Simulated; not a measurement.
# Gaps and decay in BeTe/ZnS stacks, part 5 of 5

How do the layer thicknesses change the gap of BeTe/ZnS? The crystals are BeTe zinc blende(001) and ZnS zinc blende(001), on a common net of side 4.002 Å (+0.0 % and +3.9 % against typed lattice constants near PBE's). Layer spacings come from each crystal relaxed along the normal on that net, and the joins take bond lengths estimated from both crystals. The stacks are then relaxed. The first steps treat the bulk crystals alone.

PBE DFT, plane waves, PAW files (the session's first sound run).

So far, gap on path (eV): step 3 (band edges, strain -0.0001, crystal BeTe zinc blende(001)) 2.02; step 5 (the bulk crystal and its band edges, strain 0.0385, crystal ZnS zinc blende(001)) 1.70; step 7 (band edges of the superlattice, atomic layers of each crystal 4×4) 1.84; step 10 (band edges of the superlattice, atomic layers of each crystal 2×8) 1.44; step 13 (band edges of the superlattice, atomic layers of each crystal 4×8) 1.49.

### Step 15. The same cell, other settings: output.transmission.temperature = 200.0

This step: PBE DFT, plane waves, PAW files; complex bands by layer matching along the plane's normal; changed: output.transmission.temperature = 200.0.

This run repeats an earlier one, its twin (the minibands run), with one setting changed (output.transmission.temperature; files written aside). It is meant to test how the leads' temperature enters.

input.yaml

```yaml
crystal:
  lattice:
    - [4.002, 0.0, 0.0]
    - [0.0, 4.002, 0.0]
    - [0.0, 0.0, 15.9714436627]
  atoms:
    - { symbol: Te, position: [0.5, 0.0, -0.0062610333] }
    - { symbol: Be, position: [0.5, 0.5, 0.0805736384] }
    - { symbol: Te, position: [0.0, 0.5, 0.1686256604] }
    - { symbol: Be, position: [0.0, 0.0, 0.2569506722] }
    - { symbol: S, position: [0.5, 0.0, 0.32185498] }
    - { symbol: Zn, position: [0.5, 0.5, 0.4035529257] }
    - { symbol: S, position: [0.0, 0.5, 0.4841418208] }
    - { symbol: Zn, position: [0.0, 0.0, 0.5649287977] }
    - { symbol: S, position: [0.5, 0.0, 0.6455390423] }
    - { symbol: Zn, position: [0.5, 0.5, 0.7262133578] }
    - { symbol: S, position: [0.0, 0.5, 0.8071884021] }
    - { symbol: Zn, position: [0.0, 0.0, 0.8883697016] }
kpoints:
  mp_grid: { grid: [6, 6, 2] }
scf:
  occupations: { method: fixed }
  max_iter: 120
hamiltonian:
  xc: pbe
output:
  eigenvalues: true
  transmission:
    leads: [[0, 0]]
    kpoints: [[0.0, 0.0], [0.5, 0.0]]
    e_range: [-1.5, 2.99]
    de: 0.06
    temperature: 200.0
```

On the command line:

```bash
$ dft run input.yaml --threads 4 --pin off --max-ram 10240MiB --backend cpu --events-out ev --progress --plain --runs-dir out
```

Numbers of over 12 decimals in the logs are rounded to 6 here.

The log of the run:

```text
[...]
Crystal: 12 atoms, lattice volume = 255.799 Å³
Basis set: ecut = 420 eV, 5013 PW (Γ)
Bands: 66, of which v1, the nominal top of the filled ones, is band 54 counted from 1 (53 counted from 0)
Symmetry: 4 space group operations
[...]
k-points: 32 of 72
[...]
SCF iter   1: F=—  HF=-31037.627847 eV  |F-HF|=—  |Δ(HF+E_count)|=         —  Δρ=9.99e-4  dr2=3.20e-2  ethr=1.77e-3  ⟨swp⟩=5.5  Hψ=7874  notcnv=0  defer=283
[...]
SCF iter   8: F=-31037.620354 eV  HF=-31037.620354 eV  |F-HF|=4.05e-8  |Δ(HF+E_count)|=   2.10e-7  Δρ=4.37e-6  dr2=3.71e-8  ethr=9.26e-11  ⟨swp⟩=15.0  Hψ=11067  notcnv=0
SCF 1 converged in 8 iterations: F = -31037.620354 eV  dr2 = 3.71e-8
[...]
transmission: 20 of 40 steps passed
transmission: 40 of 40 steps passed
SCF converged after 8 iterations
Free energy (F): -31037.620354 eV
[...]
Internal energy: -31037.620354 eV  (E = F + TS)
E sigma→0 (E₀):  -31037.620354 eV
Fermi energy:    6.487095 eV
[...]
--- Band table (eV; the first three rows and the last of 32) ---
  k-point 0: bands = [... 50 lower, 5.0720, 5.9508, 6.1165, 6.4871, 7.9754, 8.5105, 8.9571, 9.0793, ... 8 higher]
  k-point 1: bands = [... 50 lower, 5.3135, 5.3969, 6.0785, 6.4716, 8.3388, 8.5118, 8.7867, 9.1331, ... 8 higher]
  k-point 2: bands = [... 50 lower, 5.2532, 5.4744, 5.6302, 6.4685, 8.6910, 8.8409, 9.2340, 9.4586, ... 8 higher]
  k-point 31: bands = [... 50 lower, 3.7562, 3.8086, 3.8154, 3.9470, 9.2037, 9.2823, 9.4393, 9.6770, ... 8 higher]
--- Transmission ---
  basis      : 137 plane waves across, 20 finite elements along
  points     : 2, as listed
[...]
channels       : 0.000000e0 a spin
[...]
slowest decay  : 0.1501 /Å at (0.0000, 0.0000)
```

Wall time 37 s (4 threads of Arm Neoverse V1, shared host); peak memory 0.88 GiB.

Lower lead, k parallel (0, 0); values up to 1.128 1/Å, a degenerate pair printed once or twice; energies at which all values exceed this have no row. Im kz of the slowest decaying states against energy, zero at the highest filled level on the SCF mesh:

```
energy (eV)  decay 1 (Å⁻¹)  decay 2 (Å⁻¹)  decay 3 (Å⁻¹)  decay 4 (Å⁻¹)
     -1.380          0.847           1.12              -              -
     -1.200         0.0964          0.825           1.09              -
     -1.020          0.118          0.177          0.804           1.05
     -0.780          0.163          0.227          0.776           1.01
     -0.600          0.161          0.245          0.756          0.974
     -0.420         0.0622         0.0721          0.249          0.736
     -0.180          0.118          0.219          0.222          0.710
      0.000        0.00982          0.136          0.275          0.690
      0.180          0.147          0.257          0.313          0.670
      0.420          0.154          0.322          0.349          0.646
      0.600          0.153          0.352          0.370          0.630
      0.780          0.148          0.373          0.387          0.631
      1.020          0.132          0.395          0.405          0.581
      1.200          0.111          0.407          0.415          0.541
      1.380         0.0724          0.416          0.422          0.497
      1.620          0.424          0.429          0.429              -
      1.800          0.366          0.428          0.432              -
      1.980         0.0518          0.265          0.429          0.433
      2.220         0.0525          0.202          0.250          0.428
      2.400          0.135          0.193          0.425          0.430
      2.580         0.0449         0.0712         0.0925          0.421
      2.820         0.0141          0.412          0.416              -
```

Lower lead, k parallel (0.5, 0); values up to 1.128 1/Å, a degenerate pair printed once or twice; energies at which all values exceed this have no row. The Im kz of the slowest decaying states by energy, zero at the highest filled level on the SCF mesh:

```csv
energy (eV),decay 1 (Å⁻¹),decay 2 (Å⁻¹),decay 3 (Å⁻¹),decay 4 (Å⁻¹)
-1.50,0.601,0.630,-,-
-1.32,0.587,0.620,-,-
-1.14,0.103,0.128,0.438,0.556
-0.96,0.158,0.176,0.587,0.603
-0.78,0.193,0.209,0.654,0.654
-0.60,0.219,0.233,0.683,0.686
-0.42,0.239,0.252,0.701,0.705
-0.24,0.254,0.266,0.713,0.718
-0.06,0.265,0.276,0.720,0.726
0.00,0.268,0.279,0.722,0.728
0.12,0.273,0.284,0.725,0.731
0.30,0.278,0.288,0.727,0.733
0.48,0.281,0.290,0.726,0.733
0.66,0.281,0.288,0.724,0.731
0.78,0.279,0.286,0.722,0.728
0.96,0.274,0.280,0.717,0.724
1.14,0.267,0.271,0.711,0.718
1.32,0.256,0.258,0.704,0.711
1.50,0.241,0.242,0.696,0.702
1.68,0.218,0.223,0.686,0.693
1.86,0.187,0.198,0.675,0.682
2.04,0.139,0.163,0.664,0.671
2.22,0.109,0.651,0.658,0.666
2.40,0.0558,0.637,0.639,0.645
2.58,0.0329,0.0901,0.610,0.622
2.76,0.0553,0.0748,0.580,0.602
2.94,0.548,0.570,0.588,0.597
```

The temperature enters the conductance and not T(E) itself. No conductance was computed here for it to change.

### Step 16. Summary of results

| Item | Value |
| --- | --- |
| gap, 4+4 layers | 1.84 eV |
| gap, 2+8 layers | 1.44 eV |
| gap, 4+8 layers | 1.49 eV |
| least decay at +0.95 eV, listed points, 4+4 layers | 0.165 Å⁻¹ |
| least decay at +0.72 eV, listed points, 2+8 layers | 0.145 Å⁻¹ |
| least decay at +0.72 eV, listed points, 4+8 layers | 0.150 Å⁻¹ |

What this shows: The gap is smallest for 2+8 layers and largest for 4+4, a spread of 0.40 eV (1.44 to 1.84 eV). Both layers differ between these two. Thickening the second crystal alone, from 4 to 8 planes, takes the gap from 1.84 to 1.49 eV. A semilocal functional narrows gaps.

[Logs are printed without paths, hosts, clocks, repeated set-up lines and the standing remarks that a program may print on its own settings, such as how far it seeks lower states.]

[Hosts, paths, dates, database ids (printed as entryN), source tags and the programs' standing remarks are cut or masked in the printed files.]
